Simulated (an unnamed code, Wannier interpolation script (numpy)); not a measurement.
# 2H CrF2 monolayer: intrinsic Hall effects, part 3 of 3

How large a transverse current does the Berry curvature of 2H CrF2 monolayer drive, and how does it follow the filling?

unnamed code; PBE, plane waves, spinors with spin–orbit coupling; Wannier interpolation.

So far, Hall conductivity along the spin axis (e²/h): step 7 (Berry-phase sums) 0.443.

## 8. Another try

Level of this step: Wannier interpolation of PBE plane-wave DFT on spinors with spin-orbit coupling, norm-conserving fully relativistic potentials; rigid bands, intrinsic parts; majority spin along the axis (Wannier interpolation script (numpy)).

One choice of the model is changed to see whether the results hang on it: a higher frozen window.

File berry.in:

```
seed = w
model = projections
fermi_energy = -0.92375
temperature = 300
threads = 4
electrons = 20
moments = -0.000 0.000 1.836  -0.000 -0.000 0.225  -0.000 -0.000 0.225
meshes = 66 66 1  144 144 1
reduce_mesh = true
outer_window = -26.55 12.66
subspace_iterations = 15
spread_steps = 150
start = atomic
broadening = 0.05
frozen_window = -26.55 1.61
bands_file = bands.tsv
path = 0 0 0  0.5 -0 0  0.33333333 0.33333333 0  0 0 0
check_window = 1.5
```

Run with:

```
python berry.py berry.in
```

The program printed:

```text
Wannier interpolation of Berry-phase quantities

 bands 54, functions 28, k-points 36 (6 6 1), neighbours 8
 states in the outer window: 40 to 45; frozen: 26 to 27
 subspace: Omega_I = 16.0264 A^2 after 15 iterations; least singular value of the projections 2.50e-01; spread descent 105 steps; share on the trial orbitals 0.9916
 total spread 18.6596 A^2
   n      centre (A)                     spread (A^2)
   1    0.0000    0.0206    7.7700     2.6474
   2    0.0000    0.1100    7.7700     1.9554
   3    0.0000    0.0001    7.7700     0.6353
   4    0.0000    0.0005    7.7700     0.7304
   5    0.0000    0.0120    7.7700     0.5488
   6    0.0000    0.0145    7.7700     0.6016
[...]
sums are averaged over 12 operations of the point group (6 with time reversal)
 Fermi level of the model for 20 electrons at 300 K: -0.9145 eV (+9 meV from the typed one)

 bands on the path within 1.5 eV of the Fermi level: miss against the run's own, r.m.s. 11.4 meV, largest 57 meV (520 levels)
 model ready after 4 s

 anomalous Hall conductivity at the Fermi level (S/cm)
   mesh            T = 0: yz          zx          xy    |  T: yz          zx          xy       seconds   points summed
   66   66    1          0.0         0.0        85.2  |         0.0         0.0       102.9       1.8      4356
  144  144    1          0.0         0.0        71.9  |         0.0         0.0       109.7       1.6      3924
 mesh 66 66 1: spin Hall z:xy x:yz y:zx     -10.1      -3.3       3.8; orbital     520.5    -111.1     292.9; Nernst   0.000   0.000   0.883
 mesh 144 144 1: spin Hall z:xy x:yz y:zx     -10.7      -3.3       3.7; orbital     519.9    -111.2     290.2; Nernst   0.000   0.000   0.948
 largest part removed by the averaging on the shifted mesh 66 66 1 (noise of model and mesh): ahc 0, shc 0, ohc 4

 at the Fermi level, T = 300 K: states below 20.000, density of states 3.861 /eV a cell
 anomalous Nernst conductivity yz zx xy (A/(m K)):     0.000     0.000     0.948
 plasma energies xx yy zz (eV):    1.230    1.230    0.000
 spin moment of the model (muB):    0.000    0.000    2.052
 orbital moment about the atoms (muB):   0.0000   0.0000  -0.0586
 spin Hall conductivity ((hbar/e) S/cm); rows current, columns field
   x         0.0        0.0        0.0
             0.0        0.0       -3.3
             0.0       -3.7        0.0
   y         0.0        0.0        3.3
             0.0        0.0        0.0
             3.7        0.0        0.0
   z         0.0      -10.7        0.0
            10.7        0.0        0.0
             0.0        0.0        0.0
 orbital (atom-centred) Hall conductivity ((hbar/e) S/cm); rows current, columns field
   x         0.0        0.0        0.0
             0.0        0.0     -111.2
             0.0     -290.2        0.0
   y         0.0        0.0      111.2
             0.0        0.0        0.0
           290.2        0.0        0.0
   z         0.0      519.9        0.0
          -519.9        0.0        0.0
             0.0        0.0        0.0
[...]
done after 7 s
```

Run time: 7.8 s. Hardware: 4 threads of Arm Neoverse V1, shared host; peak memory 0.14 GiB; 18 s of CPU time.

This step gave:

```
gauge-invariant spread                             : 16.03 Å²
miss along the path near the Fermi energy, r.m.s.  : 0.01143 eV
miss along the path near the Fermi energy, largest : 0.05664 eV
total spread                                       : 18.66 Å²
```

On the same mesh the Hall value goes from 0.439 to 0.440 e²/h, a change of 0.18 %, so on this mesh it hardly hangs on this choice. The Nernst value goes from 1.5 to 1.5 nA/K.

## 9. Another try

One choice of the model is changed to see whether the results hang on it: another start of the spread descent.

Edit berry.in of step 8 so:

```diff
@@ -10,7 +10,7 @@
 outer_window = -26.55 12.66
+frozen_window = -26.55 1.56
 subspace_iterations = 15
 spread_steps = 150
-start = atomic
 broadening = 0.05
-frozen_window = -26.55 1.61
+start = sp3
 bands_file = bands.tsv
```

Run with:

```
python berry.py berry.in
```

The program printed:

```text
Wannier interpolation of Berry-phase quantities

 bands 54, functions 28, k-points 36 (6 6 1), neighbours 8
 states in the outer window: 40 to 45; frozen: 26 to 27
 subspace: Omega_I = 16.0264 A^2 after 15 iterations; least singular value of the projections 2.50e-01; spread descent 150 steps; share on the trial orbitals 0.9916
 total spread 18.5105 A^2
   n      centre (A)                     spread (A^2)
   1   -0.0004    0.0174    7.7701     2.6538
   2   -0.1364    0.0865    7.7701     1.6124
   3    0.0000    0.0002    7.7702     0.6353
   4   -0.0001    0.0000    7.7700     0.7279
   5    0.0008    0.0121    7.7668     0.5490
   6    0.0009    0.0145    7.7696     0.6017
[...]
sums are averaged over 12 operations of the point group (6 with time reversal)
 Fermi level of the model for 20 electrons at 300 K: -0.9138 eV (+10 meV from the typed one)

 bands on the path within 1.5 eV of the Fermi level: miss against the run's own, r.m.s. 11.1 meV, largest 69 meV (521 levels)
 model ready after 5 s

 anomalous Hall conductivity at the Fermi level (S/cm)
   mesh            T = 0: yz          zx          xy    |  T: yz          zx          xy       seconds   points summed
   66   66    1          0.0         0.0       105.8  |         0.0         0.0       110.8       1.8      4356
  144  144    1          0.0         0.0       110.6  |         0.0         0.0       101.4       1.6      3924
 mesh 66 66 1: spin Hall z:xy x:yz y:zx     -10.4      -3.3       3.5; orbital     517.3    -111.1     291.6; Nernst   0.000   0.000   0.868
 mesh 144 144 1: spin Hall z:xy x:yz y:zx     -10.5      -3.3       3.6; orbital     515.2    -111.1     288.3; Nernst   0.000   0.000   0.801
 largest part removed by the averaging on the shifted mesh 66 66 1 (noise of model and mesh): ahc 0, shc 2, ohc 47

 at the Fermi level, T = 300 K: states below 20.001, density of states 3.857 /eV a cell
 anomalous Nernst conductivity yz zx xy (A/(m K)):     0.000     0.000     0.801
 plasma energies xx yy zz (eV):    1.227    1.227    0.000
 spin moment of the model (muB):    0.000    0.000    2.056
 orbital moment about the atoms (muB):   0.0000   0.0000  -0.0580
 spin Hall conductivity ((hbar/e) S/cm); rows current, columns field
   x         0.0        0.0        0.0
             0.0        0.0       -3.3
             0.0       -3.6        0.0
   y         0.0        0.0        3.3
             0.0        0.0        0.0
             3.6        0.0        0.0
   z         0.0      -10.5        0.0
            10.5        0.0        0.0
             0.0        0.0        0.0
 orbital (atom-centred) Hall conductivity ((hbar/e) S/cm); rows current, columns field
   x         0.0        0.0        0.0
             0.0        0.0     -111.1
             0.0     -288.3        0.0
   y         0.0        0.0      111.1
             0.0        0.0        0.0
           288.3        0.0        0.0
   z         0.0      515.2        0.0
          -515.2        0.0        0.0
             0.0        0.0        0.0
[...]
done after 9 s
```

Elapsed: 9.1 s, on 4 threads; peak memory 0.14 GiB; 19 s of CPU time.

Numbers from this step:

```
gauge-invariant spread                             : 16.03 Å²
miss along the path near the Fermi energy, r.m.s.  : 0.01112 eV
miss along the path near the Fermi energy, largest : 0.06895 eV
total spread                                       : 18.51 Å²
```

On the same mesh the Hall value goes from 0.439 to 0.407 e²/h, a change of 7.4 %. The Nernst value goes from 1.5 to 1.2 nA/K.

## 10. Size in conductance quanta

The log gives 110.4 S/cm for a cell 15.54 Å high. A sheet's conductance is that value times the height: 110.4 S/cm × 15.54×10⁻⁸ cm = 1.716×10⁻⁵ S. One quantum is e²/h = 3.874×10⁻⁵ S, so the sheet carries 0.443 e²/h, whatever the vacuum.

## 11. Summary of results

```yaml
state: ferromagnetic
anomalous_hall_conductivity_at_300_k_sigma_xy: 0.443 e²/h
anomalous_nernst_conductivity_at_300_k_alpha_xy: 1.47 nA/K
spin_hall_conductivity_z_xy_spin_current_field_at_300_k: -0.043 (hbar/e) e²/h
wannier_functions: 28, miss along the path 11 meV r.m.s. near the Fermi energy
```

What this shows: At 300 K the intrinsic Hall conductivity of the sheet is 0.443 e²/h. The spin Hall conductivity z:xy is -0.043 (hbar/e) e²/h. A shift of the Fermi energy by ±0.1 eV moves the largest component between -0.017 and 0.516 e²/h, so doping, disorder or another functional can change it much. Leaving out the off-diagonal position elements (the tight-binding limit) moves the Hall vector by 0.29 %. The curvature on the map reaches about 32 Å². In the results only the spin Hall component with the spin along the moments is given; where spin–orbit splittings are small, it also hangs on the damping of close pairs (0.02 eV here). Only the intrinsic part is computed; wherever there are carriers, scattering adds side-jump and skew parts of either sign. The typed magnetic state was kept; it was not shown to be the lowest, and a real sample may order otherwise. Without a Hubbard U, semilocal functionals describe the d shells of such compounds poorly.

[Logs and program files are shortened in this print: banners, set-up blocks, solver, clock and traceback lines can be left out without a mark of their own.]

[Logs are printed without paths, hosts, clocks, repeated set-up lines and the standing remarks that a program may print on its own settings, such as how far it seeks lower states.]

[Hosts, paths, dates, database ids (printed as entryN), source tags and the programs' standing remarks are cut or masked in the printed files.]

[Where a cell is said to come from a database of computed structures, the database is the Materials Project.]

[Lattice constants of own cells that a recipe calls measured were typed without a cited source.]
